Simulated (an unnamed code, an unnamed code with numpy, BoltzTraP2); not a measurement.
# CdSnS2 (invented, CuAu-ordered zincblende type): Seebeck coefficient, 300 K against p-type doping, fitted and tested on a withheld row

System: CdSnS2 (invented, CuAu-ordered zincblende type), 1 Cd, 1 Sn and 2 S in the cell, space group P-4m2. Cell as run: a = 4.262, b = 4.262, c = 6.317 Å, angles 90.0, 90.0, 90.0°, 4 atoms. From the study “Carriers in CdSnS2 (invented, CuAu-ordered zincblende type)”.

Method: DFT PBEsol, scalar-relativistic, plane waves, PAW (unnamed code). Settings shared by all rows: cutoff 420 eV. At 300 K and 1e18 cm⁻³ the electrons give a Lorenz number of 2.24e-8 V²/K², against 1.86e-8 for one parabolic band: non-parabolic or further bands raise it, and so does an edge that the interpolation resolves poorly, so the value is rough. Semilocal functionals usually give gaps that are too small, and light masses that are too light along with them. Spin–orbit coupling is left out, which can shift and split bands of the heavier elements. The structure was built on a prototype and is not known to exist; its stability against other structures was not tested.

Boltzmann transport in rigid bands with a constant relaxation time, without phonon drag. Mean of the diagonal.

Computed values, one withheld:

```
p-type doping (cm⁻³)  Seebeck coefficient, 300 K (μV/K)
            1.000e17                              663.8
            1.000e18                              465.9
            3.000e18                                  ?
            1.000e19                              271.7
            3.000e19                              185.9
            1.000e20                              110.7
            3.000e20                               90.4
            1.000e21                               99.0
```

What Seebeck coefficient, 300 K should the row at p-type doping = 3.000e18 cm⁻³ hold? Fit a suitable law to the other rows.

**Law.** For a non-degenerate semiconductor the Seebeck coefficient moves by (k/e) ln 10 = 198 μV/K for each decade of carriers, a straight line in log10 n. Only rows with |S| over 200 μV/K (a picked bound, near the onset of degeneracy) and past any maximum of |S| are used. In symbols, S = c0 + c1 log10 n, with Seebeck coefficient, 300 K in μV/K.

**Fit.** Least squares on 3 rows: the means are 18 for log10 n and 467.133 for the value; the sums about the means are Sxx = 2 and Sxy = -392.1. So c1 = Sxy/Sxx = -196.05 and c0 = 467.133 − c1 × 18 = 3996.03.

```
p-type doping (cm⁻³)  log10 n  computed     fit  computed − fit
            1.000e17       17     663.8  663.18            0.62
            1.000e18       18     465.9  467.13           -1.23
            1.000e19       19     271.7  271.08            0.62
```

The slope is -196 μV/K a decade, 99 % of the non-degenerate 198.

**Prediction.** At p-type doping = 3.000e18 cm⁻³, log10 n = 18.477, so the law predicts 373.61 μV/K. The computed value is 372.2 μV/K, 1.41 below the prediction (0.4 % of it). The row lies between fitted rows, so this is an interpolation.

Measured cost of this study's runs, whether or not they are used above (unnamed code, PBEsol, CdSnS2, 4 atoms, cutoff 420 eV), all on 2 threads of Arm Neoverse V2, shared host:

| run | k-mesh | dense mesh | runs | wall time |
| --- | --- | --- | --- | --- |
| SCF | 4×4×4 | – | 1 | 2.2 s |
| cell relaxation | 6×6×4 | – | 1 | 16 s |
| cell relaxation | 8×8×6 | – | 2 | 25 to 52 s each |
| SCF, dense-mesh levels and bands, from a saved state | 8×8×6 | 14×14×10 | 1 | 41 s |
| SCF and states at listed k-points, from a saved state | 8×8×6 | – | 3 | 9.8 to 42 s each |

[Launcher and loader lines and one remark on files are left out of these logs.]

[Logs are printed without paths, hosts, clocks, repeated set-up lines and the standing remarks that a program may print on its own settings, such as how far it seeks lower states.]

[Hosts, paths, dates, database ids (printed as entryN), source tags and the programs' standing remarks are cut or masked in the printed files.]
